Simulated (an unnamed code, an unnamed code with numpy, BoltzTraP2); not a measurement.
# NaTlCl2 (invented, CuAu-ordered zincblende type): band edges, effective masses and transport, part 3 of 3

Aim: where do the bands of NaTlCl2 (invented, CuAu-ordered zincblende type) have their extrema, how heavy are electrons and holes, and what Seebeck coefficient follows?

unnamed code; DFT LDA, scalar-relativistic, plane waves, PAW.

So far, gap on the ground-state mesh (eV): step 2 (a first look on a coarse mesh) 2.34; step 3 (rough relaxation) 2.93; step 4 (relaxation) 2.92; step 5 (tight relaxation) 3.02; step 9 (curvature at the band edges) 3.02.

## (10) Boltzmann transport at constant relaxation time

The bands are interpolated by star functions and summed on a fine mesh. With rigid bands and one relaxation time τ, the Seebeck coefficient is free of τ and the conductivities scale with it.

This step: DFT LDA, scalar-relativistic, plane waves, PAW (unnamed code with numpy post-processing).

Numbers from this step:

* hole density-of-states mass at 300 K: 1.59 m_e, all valleys
* electron density-of-states mass at 300 K: 0.458 m_e, all valleys; rough where light
* gap used: 3.017 eV

Rigid bands, constant relaxation time; rows that the mesh does not resolve are left out; y agrees with x. Transport, by row, the first 40 of 48 rows:

| T (K) | doping (cm^-3, + holes) | mu - E_VBM (eV) | S x (uV/K) | S z (uV/K) | sigma/tau x (1/(Ω m s)) | sigma/tau z (1/(Ω m s)) | kappa_e/tau x (W/(m K s)) | kappa_e/tau z (W/(m K s)) | S² sigma/tau x (W/(m K² s)) | S² sigma/tau z (W/(m K² s)) | R_H, B along z (cm³/C) | Lorenz number (1e-8 V²/K²) | conductivity mass (m_e) | minority/majority carriers | mean S with tau ~ 1/DOS (uV/K) |
| --- | --- | --- | --- | --- | --- | --- | --- | --- | --- | --- | --- | --- | --- | --- | --- |
| 300 | -1.00e21 | 3.302 | -97.8 | -79.4 | 2.70e19 | 2.53e19 | 2.07e14 | 1.70e14 | 2.59e11 | 1.59e11 | -0.00754 | 2.45 | 1.07 | 1.70e-57 | 46.1 |
| 300 | -3.00e20 | 3.237 | -94.9 | -98.4 | 1.17e19 | 1.11e19 | 1.10e14 | 9.41e13 | 1.05e11 | 1.08e11 | -0.0247 | 3.04 | 0.736 | 7.00e-56 | 53.8 |
| 300 | -1.00e20 | 3.163 | -86.3 | -89.1 | 5.24e18 | 4.69e18 | 4.43e13 | 4.10e13 | 3.90e10 | 3.72e10 | -0.065 | 2.85 | 0.557 | 3.60e-54 | -18.6 |
| 300 | -3.00e19 | 3.082 | -132.3 | -132.1 | 1.73e18 | 1.56e18 | 1.18e13 | 1.07e13 | 3.03e10 | 2.72e10 | -0.209 | 2.28 | 0.505 | 2.80e-52 | -85.7 |
| 300 | -1.00e19 | 3.034 | -206.6 | -207.3 | 5.96e17 | 5.35e17 | 3.72e12 | 3.32e12 | 2.54e10 | 2.30e10 | -0.626 | 2.08 | 0.49 | 5.30e-51 | -156.8 |
| 300 | -3.00e18 | 2.996 | -302.1 | -303.5 | 1.81e17 | 1.62e17 | 1.09e12 | 9.67e11 | 1.65e10 | 1.49e10 | -2.09 | 1.99 | 0.483 | 7.90e-50 | -249.7 |
| 300 | -1.00e18 | 2.965 | -394.3 | -395.9 | 6.07e16 | 5.42e16 | 3.59e11 | 3.19e11 | 9.44e9 | 8.50e9 | -6.27 | 1.97 | 0.481 | 7.80e-49 | -341 |
| 300 | -1.00e17 | 2.905 | -591.5 | -593.2 | 6.09e15 | 5.43e15 | 3.58e10 | 3.18e10 | 2.13e9 | 1.91e9 | -62.7 | 1.96 | 0.48 | 8.10e-47 | -537.8 |
| 300 | 1.00e17 | 0.1608 | 752 | 742.7 | 1.33e15 | 2.56e15 | 7.71e9 | 1.31e10 | 7.53e8 | 1.41e9 | 61.9 | 1.82 | 1.62 | 8.10e-47 | 690.8 |
| 300 | 1.00e18 | 0.1011 | 553.8 | 544.4 | 1.33e16 | 2.56e16 | 7.71e10 | 1.31e11 | 4.08e9 | 7.59e9 | 6.19 | 1.82 | 1.62 | 8.10e-49 | 492.6 |
| 300 | 3.00e18 | 0.0723 | 459.5 | 450.1 | 3.99e16 | 7.67e16 | 2.32e11 | 3.93e11 | 8.43e9 | 1.55e10 | 2.06 | 1.82 | 1.62 | 8.80e-50 | 398.4 |
| 300 | 1.00e19 | 0.04 | 357.1 | 347.5 | 1.33e17 | 2.54e17 | 7.76e11 | 1.31e12 | 1.69e10 | 3.07e10 | 0.619 | 1.84 | 1.63 | 7.60e-51 | 296.3 |
| 300 | 3.00e19 | 0.0083 | 266.2 | 256.2 | 3.94e17 | 7.52e17 | 2.35e12 | 3.95e12 | 2.80e10 | 4.93e10 | 0.206 | 1.87 | 1.65 | 7.40e-52 | 206.1 |
| 300 | 1.00e20 | -0.0338 | 174.8 | 163.3 | 1.28e18 | 2.38e18 | 8.07e12 | 1.32e13 | 3.90e10 | 6.35e10 | 0.0615 | 1.98 | 1.71 | 4.40e-53 | 115.6 |
| 300 | 3.00e20 | -0.0882 | 110.3 | 94.5 | 3.55e18 | 6.19e18 | 2.52e13 | 3.83e13 | 4.32e10 | 5.52e10 | 0.0201 | 2.22 | 1.91 | 1.80e-54 | 47.3 |
| 300 | 1.00e21 | -0.1714 | 83.4 | 57.6 | 9.58e18 | 1.37e19 | 7.85e13 | 1.01e14 | 6.66e10 | 4.55e10 | 0.00534 | 2.61 | 2.57 | 2.10e-56 | -15.3 |
| 600 | -1.00e21 | 3.27 | -152.9 | -129.4 | 2.59e19 | 2.16e19 | 3.61e14 | 2.60e14 | 6.05e11 | 3.62e11 | -0.00737 | 2.23 | 1.15 | 6.40e-29 | 28.2 |
| 600 | -3.00e20 | 3.181 | -186.5 | -172.2 | 9.83e18 | 8.66e18 | 1.80e14 | 1.34e14 | 3.42e11 | 2.57e11 | -0.0257 | 2.91 | 0.895 | 1.20e-27 | -10.6 |
| 600 | -1.00e20 | 3.103 | -218 | -209.6 | 3.98e18 | 3.54e18 | 7.95e13 | 6.20e13 | 1.89e11 | 1.55e11 | -0.0743 | 3.21 | 0.736 | 1.60e-26 | -77 |
| 600 | -3.00e19 | 3.025 | -281.9 | -276 | 1.34e18 | 1.19e18 | 2.63e13 | 2.10e13 | 1.06e11 | 9.09e10 | -0.239 | 3.18 | 0.656 | 2.40e-25 | -161.9 |
| 600 | -1.00e19 | 2.961 | -362.2 | -357.2 | 4.64e17 | 4.14e17 | 8.95e12 | 7.20e12 | 6.09e10 | 5.29e10 | -0.707 | 3.12 | 0.63 | 2.50e-24 | -248.8 |
| 600 | -3.00e18 | 2.896 | -460.5 | -455.9 | 1.41e17 | 1.26e17 | 2.70e12 | 2.18e12 | 3.00e10 | 2.62e10 | -2.34 | 3.09 | 0.621 | 2.90e-23 | -349.4 |
| 600 | -1.00e18 | 2.839 | -553.6 | -549.1 | 4.73e16 | 4.22e16 | 9.01e11 | 7.27e11 | 1.45e10 | 1.27e10 | -7.02 | 3.08 | 0.618 | 2.70e-22 | -443.1 |
| 600 | -1.00e17 | 2.719 | -751.3 | -746.9 | 4.74e15 | 4.23e15 | 9.02e10 | 7.28e10 | 2.68e9 | 2.36e9 | -70.2 | 3.08 | 0.617 | 2.70e-20 | -641.1 |
| 600 | 1.00e17 | 0.3897 | 882.4 | 851.5 | 1.07e15 | 1.77e15 | 1.44e10 | 1.80e10 | 8.35e8 | 1.28e9 | 59.2 | 1.99 | 2.16 | 2.70e-20 | 784.2 |
| 600 | 1.00e18 | 0.2705 | 684 | 653.2 | 1.07e16 | 1.77e16 | 1.44e11 | 1.80e11 | 5.02e9 | 7.56e9 | 5.92 | 1.99 | 2.16 | 2.70e-22 | 585.8 |
| 600 | 3.00e18 | 0.2136 | 589.6 | 558.7 | 3.21e16 | 5.31e16 | 4.31e11 | 5.39e11 | 1.12e10 | 1.66e10 | 1.97 | 1.99 | 2.16 | 3.00e-23 | 491.3 |
| 600 | 1.00e19 | 0.1508 | 486.5 | 455.5 | 1.07e17 | 1.76e17 | 1.43e12 | 1.79e12 | 2.53e10 | 3.65e10 | 0.591 | 1.99 | 2.17 | 2.70e-24 | 388 |
| 600 | 3.00e19 | 0.0926 | 393.8 | 362.4 | 3.18e17 | 5.22e17 | 4.28e12 | 5.35e12 | 4.94e10 | 6.85e10 | 0.196 | 2 | 2.19 | 2.90e-25 | 294.6 |
| 600 | 1.00e20 | 0.0256 | 296.5 | 264.1 | 1.04e18 | 1.67e18 | 1.40e13 | 1.75e13 | 9.12e10 | 1.16e11 | 0.0581 | 2.03 | 2.26 | 2.40e-26 | 195.1 |
| 600 | 3.00e20 | -0.0429 | 218.3 | 183.6 | 2.94e18 | 4.47e18 | 4.00e13 | 4.91e13 | 1.40e11 | 1.51e11 | 0.0185 | 2.08 | 2.45 | 2.10e-27 | 111 |
| 600 | 1.00e21 | -0.1322 | 153.9 | 117.3 | 8.45e18 | 1.11e19 | 1.08e14 | 1.30e14 | 2.00e11 | 1.53e11 | 0.00459 | 2.05 | 3.02 | 1.10e-28 | 36.5 |
| 900 | -1.00e21 | 3.229 | -191.5 | -163.3 | 2.46e19 | 1.88e19 | 4.37e14 | 2.81e14 | 9.03e11 | 5.03e11 | -0.00715 | 1.88 | 1.24 | 3.90e-19 | -17.5 |
| 900 | -3.00e20 | 3.114 | -257.3 | -232 | 8.48e18 | 6.90e18 | 1.87e14 | 1.25e14 | 5.61e11 | 3.71e11 | -0.0255 | 2.33 | 1.06 | 5.80e-18 | -73.6 |
| 900 | -1.00e20 | 3.018 | -324.7 | -301.7 | 3.10e18 | 2.57e18 | 7.63e13 | 5.21e13 | 3.26e11 | 2.34e11 | -0.0778 | 2.6 | 0.964 | 6.00e-17 | -149.3 |
| 900 | -3.00e19 | 2.919 | -413.5 | -391.8 | 9.75e17 | 8.18e17 | 2.52e13 | 1.73e13 | 1.67e11 | 1.25e11 | -0.26 | 2.72 | 0.917 | 7.20e-16 | -243.7 |
| 900 | -1.00e19 | 2.832 | -503.1 | -481.7 | 3.30e17 | 2.78e17 | 8.64e12 | 5.96e12 | 8.36e10 | 6.45e10 | -0.779 | 2.75 | 0.901 | 6.60e-15 | -335.3 |
| 900 | -3.00e18 | 2.738 | -604.9 | -583.7 | 9.97e16 | 8.39e16 | 2.62e12 | 1.81e12 | 3.65e10 | 2.86e10 | -2.6 | 2.77 | 0.895 | 7.40e-14 | -437.9 |
| 900 | -1.00e18 | 2.652 | -699 | -677.9 | 3.33e16 | 2.80e16 | 8.77e11 | 6.06e11 | 1.63e10 | 1.29e10 | -7.79 | 2.77 | 0.894 | 6.70e-13 | -532.2 |
| 900 | -1.00e17 | 2.474 | -897.2 | -876.1 | 3.33e15 | 2.81e15 | 8.78e10 | 6.07e10 | 2.68e9 | 2.15e9 | -77.9 | 2.77 | 0.893 | 6.70e-11 | -730.5 |

Mean of the diagonal. Seebeck coefficient against p-type doping:

| p-type doping (cm^-3) | 300 K (μV/K) | 600 K (μV/K) | 900 K (μV/K) |
| --- | --- | --- | --- |
| 1.0e17 | 749 | 872 | 950 |
| 1.0e18 | 551 | 674 | 752 |
| 3.0e18 | 456 | 579 | 657 |
| 1.0e19 | 354 | 476 | 554 |
| 3.0e19 | 263 | 383 | 460 |
| 1.0e20 | 171 | 286 | 358 |
| 3.0e20 | 105 | 207 | 270 |
| 1.0e21 | 74.8 | 142 | 184 |

The density of states has structure finer than the step of the table below, so its rows give means over 0.2 eV, whole bins alone (the curve runs from -1.5 to 4.5 eV). Peaks (eV: height): -0.26: 8.19, 3.34: 4.48, 4.34: 2.90.

The density of states by energy, zero at the valence-band maximum; means over each step:

| energy (eV) | density of states (states/eV/cell) |
| --- | --- |
| -1.4 | 0 |
| -1.2 | 0.00420 |
| -1.0 | 0.0831 |
| -0.8 | 0.302 |
| -0.6 | 1.58 |
| -0.4 | 4.44 |
| -0.2 | 3.38 |
| 0.0 | 0.208 |
| 0.2 | 0 |
| 0.4 | 0 |
| 0.6 | 0 |
| 0.8 | 0 |
| 1.0 | 0 |
| 1.2 | 0 |
| 1.4 | 0 |
| 1.6 | 0 |
| 1.8 | 0 |
| 2.0 | 0 |
| 2.2 | 0 |
| 2.4 | 0 |
| 2.6 | 0 |
| 2.8 | 0 |
| 3.0 | 0.0234 |
| 3.2 | 0.457 |
| 3.4 | 3.55 |
| 3.6 | 3.05 |
| 3.8 | 3.23 |
| 4.0 | 1.63 |
| 4.2 | 1.66 |
| 4.4 | 2.38 |

Settings: bands on 14×14×10 points, 1387 star functions (5 a point), sums on 81×81×55; no shift of the gap.

The thermal density-of-states mass of electrons, 0.46 mₑ, agrees with 0.46 mₑ from the curvature and the valley count.

## (11) The same bands in BoltzTraP2

BoltzTraP2 reads the same dense bands, as an independent check.

This step: DFT LDA, scalar-relativistic, plane waves, PAW; rigid bands, constant relaxation time (BoltzTraP2 26.3.1).

Run with:

```console
btp2 -vv -n 2 interpolate -m 3 -e -0.2 -E 0.2 boltztrap.boltztrap
btp2 -vv -n 2 integrate interpolation.bt2 300:801:250
```

Numbers of over 12 decimals in the logs are rounded to 6 here.

Log:

```text
[... loader messages cut ...]
INFO    │ successfully loaded a VASP calculation
INFO    │ Fermi energy: 0.109559
INFO    │ Number of independent second-order linear response tensors: 2
INFO    │ Nvalence (before BANDANA) = 36.0
INFO    │ BANDANA output
INFO    │ 12 -0.050934 -0.019893 True
INFO    │ 13 -0.039877 -0.013869 True
INFO    │ 14 -0.029388 -0.012969 True
INFO    │ 15 -0.027096 -0.00328006 True
INFO    │ 16 -0.022392 -0.00328006 True
INFO    │ 17 0.012204 0.054123 True
INFO    │ 18 0.164996 0.210455 True
INFO    │ 19 0.172663 0.261987 True
INFO    │ 20 0.222410 0.292409 True
INFO    │ 21 0.259880 0.316386 True
INFO    │ 22 0.298656 0.351679 True
INFO    │ 23 0.300132 0.355315 True
INFO    │ Nvalence (after BANDANA chops off low and high lying bands) = 12.0
INFO    │ there are 216 irreducible k points in the input
INFO    │ 648 irreducible k points have been requested
INFO    │ 16 unique rotations
INFO    │ 10368 total k points in the sphere
INFO    │ 814 irreducible k points have been generated
INFO    │ the interpolation took 0.12 s
INFO    │ about to save the results to <dir>
INFO    │ saving the results took 0.0538 s
INFO    │ successfully loaded a BT2 calculation
INFO    │ Fermi energy: 0.109559
INFO    │ sucessfully loaded interpolation.bt2
INFO    │ rebuilding the bands took 0.269 s
INFO    │ computing the DOS took 0.16 s
INFO    │ smoothing the DOS took 0.000989 s
INFO    │ Temperatures: [300. 550. 800.]
INFO    │ Fermi level from DFT: 0.109559
INFO    │ Refined Fermi level: 0.109383
INFO    │ Intrinsic chemical potential for each T: [0.10938345 0.10938345 0.10938345]
INFO    │ Chemical potentials: [-2.73363918e-02 -2.68616702e-02 -2.63869485e-02 -2.59122268e-02
INFO    │  ...
INFO    │ computing the FD moments took 0.281 s
INFO    │ trace output file: interpolation.trace
INFO    │ conductivity/seebeck output file: interpolation.condtens
INFO    │ Hall coefficient output file: interpolation.halltens
INFO    │ JSON output file: interpolation.btj
```

Run time: 5.1 s. Hardware: 2 threads of Arm Neoverse V1, shared host; peak memory 0.67 GiB.

Resolved: 1.6 or more steps of the interpolation mesh to the thermal or Fermi wavevector, and some 400 points in the thermal shell; interpolated between the rows of .condtens and .halltens to the stated doping; y agrees with x. Transport, by row:

| T (K) | doping (cm^-3, + holes) | mu - E_VBM (eV) | S x (uV/K) | S z (uV/K) | sigma/tau x (1/(Ω m s)) | sigma/tau z (1/(Ω m s)) | kappa_e/tau x (W/(m K s)) | kappa_e/tau z (W/(m K s)) | R_H xyz, B along z (cm³/C) | resolved by the mesh |
| --- | --- | --- | --- | --- | --- | --- | --- | --- | --- | --- |
| 300 | -1.00e21 | 3.302 | -98.8 | -81.2 | 2.74e19 | 2.51e19 | 1.98e14 | 1.68e14 | -0.00758 | yes |
| 300 | -3.00e20 | 3.236 | -94.6 | -94.5 | 1.13e19 | 1.12e19 | 1.13e14 | 9.45e13 | -0.0252 | no |
| 300 | -1.00e20 | 3.163 | -85.9 | -92.6 | 5.39e18 | 4.59e18 | 4.29e13 | 4.11e13 | -0.0634 | no |
| 300 | -3.00e19 | 3.082 | -132.6 | -136.4 | 1.78e18 | 1.52e18 | 1.17e13 | 1.04e13 | -0.203 | no |
| 300 | -1.00e19 | 3.033 | -207.3 | -208.6 | 6.04e17 | 5.17e17 | 3.81e12 | 3.30e12 | -0.616 | no |
| 300 | -1.00e18 | 2.964 | -396.6 | -396.7 | 6.07e16 | 5.18e16 | 3.53e11 | 3.17e11 | -6.23 | no |
| 300 | 1.00e18 | 0.1013 | 551.7 | 545.6 | 1.33e16 | 2.57e16 | 7.81e10 | 1.27e11 | 6.25 | yes |
| 300 | 1.00e19 | 0.0402 | 355.6 | 348.2 | 1.32e17 | 2.56e17 | 7.83e11 | 1.27e12 | 0.625 | yes |
| 300 | 3.00e19 | 0.0084 | 265.3 | 255.9 | 3.92e17 | 7.60e17 | 2.36e12 | 3.87e12 | 0.208 | yes |
| 300 | 1.00e20 | -0.0336 | 174.1 | 160.9 | 1.27e18 | 2.40e18 | 8.10e12 | 1.33e13 | 0.0621 | no |
| 300 | 3.00e20 | -0.0885 | 111.6 | 94 | 3.51e18 | 6.18e18 | 2.53e13 | 3.85e13 | 0.0202 | yes |
| 300 | 1.00e21 | -0.1716 | 83.7 | 58.2 | 9.65e18 | 1.36e19 | 7.87e13 | 1.02e14 | 0.0053 | yes |
| 550 | -1.00e21 | 3.276 | -145.2 | -122 | 2.60e19 | 2.21e19 | 3.39e14 | 2.51e14 | -0.00743 | yes |
| 550 | -3.00e20 | 3.19 | -170.3 | -160.1 | 1.01e19 | 9.02e18 | 1.76e14 | 1.31e14 | -0.0257 | yes |
| 550 | -1.00e20 | 3.115 | -193.4 | -191.5 | 4.22e18 | 3.72e18 | 7.72e13 | 6.08e13 | -0.0724 | no |
| 550 | -3.00e19 | 3.038 | -253 | -253.6 | 1.44e18 | 1.26e18 | 2.49e13 | 2.02e13 | -0.229 | yes |
| 550 | -1.00e19 | 2.977 | -332.1 | -333.2 | 5.01e17 | 4.35e17 | 8.33e12 | 6.82e12 | -0.677 | yes |
| 550 | -1.00e18 | 2.864 | -523.1 | -524.3 | 5.10e16 | 4.42e16 | 8.28e11 | 6.84e11 | -6.72 | yes |
| 550 | 1.00e18 | 0.239 | 665.3 | 636.4 | 1.12e16 | 1.91e16 | 1.40e11 | 1.79e11 | 6.04 | yes |
| 550 | 1.00e19 | 0.1291 | 468 | 438.8 | 1.11e17 | 1.90e17 | 1.40e12 | 1.79e12 | 0.603 | yes |
| 550 | 3.00e19 | 0.0754 | 375.6 | 345.8 | 3.31e17 | 5.62e17 | 4.17e12 | 5.34e12 | 0.2 | yes |
| 550 | 1.00e20 | 0.0128 | 279.5 | 248.1 | 1.08e18 | 1.79e18 | 1.37e13 | 1.75e13 | 0.0593 | yes |
| 550 | 3.00e20 | -0.0527 | 204 | 169.5 | 3.03e18 | 4.75e18 | 3.93e13 | 4.94e13 | 0.0189 | yes |
| 550 | 1.00e21 | -0.1395 | 144.9 | 108.3 | 8.68e18 | 1.15e19 | 1.06e14 | 1.29e14 | 0.00472 | yes |
| 800 | -1.00e21 | 3.244 | -180 | -153.1 | 2.50e19 | 1.97e19 | 4.21e14 | 2.81e14 | -0.00725 | yes |
| 800 | -3.00e20 | 3.136 | -235.2 | -214.2 | 8.88e18 | 7.40e18 | 1.91e14 | 1.30e14 | -0.0258 | yes |
| 800 | -1.00e20 | 3.048 | -292.3 | -276 | 3.35e18 | 2.83e18 | 8.06e13 | 5.61e13 | -0.0774 | yes |
| 800 | -3.00e19 | 2.957 | -374.5 | -360.6 | 1.08e18 | 9.12e17 | 2.69e13 | 1.90e13 | -0.256 | yes |
| 800 | -1.00e19 | 2.879 | -461.6 | -448.5 | 3.67e17 | 3.12e17 | 9.28e12 | 6.56e12 | -0.764 | yes |
| 800 | -1.00e18 | 2.719 | -656.3 | -643.6 | 3.71e16 | 3.15e16 | 9.41e11 | 6.67e11 | -7.63 | yes |
| 800 | 1.00e18 | 0.4061 | 743.2 | 706.2 | 9.12e15 | 1.35e16 | 1.38e11 | 1.69e11 | 5.31 | yes |
| 800 | 1.00e19 | 0.247 | 545.3 | 508.2 | 9.10e16 | 1.34e17 | 1.38e12 | 1.69e12 | 0.529 | yes |
| 800 | 3.00e19 | 0.1704 | 451.7 | 414.6 | 2.72e17 | 3.99e17 | 4.11e12 | 5.04e12 | 0.175 | yes |
| 800 | 1.00e20 | 0.0845 | 351.5 | 314.3 | 8.92e17 | 1.29e18 | 1.34e13 | 1.64e13 | 0.0516 | yes |
| 800 | 3.00e20 | 0.0013 | 265.9 | 228.8 | 2.57e18 | 3.57e18 | 3.76e13 | 4.64e13 | 0.0162 | yes |
| 800 | 1.00e21 | -0.1017 | 183.7 | 149.4 | 7.71e18 | 9.57e18 | 1.03e14 | 1.27e14 | 0.00382 | yes |

Where its mesh resolves the carriers it lies within 2 µV/K of the own sums, in the mean over directions.

## (12) Summary of results

* gap: 3.017 eV, indirect
* valence-band maximum: A
* conduction-band minimum: Z
* electron masses (mₑ): 0.453, 0.453, 0.486
* hole masses (mₑ): 0.908, 1.89, 1.89
* Seebeck coefficient at 300 K, n-type 1e19 cm⁻³ (x, y, z): -207, -207, -207 µV/K
* Seebeck coefficient at 300 K, p-type 1e19 cm⁻³ (x, y, z): 357, 357, 348 µV/K

NaTlCl2 (invented, CuAu-ordered zincblende type) has an indirect gap of 3.02 eV at this level, from A to Z, with conductivity masses of 0.46 mₑ (from the curvature) for electrons and 1.4 mₑ for holes. The conduction valley is nearly isotropic. A second conduction valley lies only 0.209 eV higher and fills at high doping or temperature. At 1e20 cm⁻³ and 300 K the power factor over τ is larger for holes, by a factor of 1.2; equal relaxation times are assumed, which favours heavy bands. BoltzTraP2 and the finer own interpolation differ by 1 µV/K in the median over 6 shared points, 1 at most. Between 1e17 and 1e18 cm⁻³ the Seebeck coefficient of holes falls by 198 µV/K, the (k/e) ln 10 = 198 µV/K a decade of a non-degenerate gas. Semilocal functionals usually give gaps that are too small, and light masses that are too light along with them. Spin–orbit coupling is left out, which can shift and split bands of the heavier elements. The structure was built on a prototype and is not known to exist; its stability against other structures was not tested.

[Launcher and loader lines and one remark on files are left out of these logs.]

[Logs are printed without paths, hosts, clocks, repeated set-up lines and the standing remarks that a program may print on its own settings, such as how far it seeks lower states.]

[Hosts, paths, dates, database ids (printed as entryN), source tags and the programs' standing remarks are cut or masked in the printed files.]
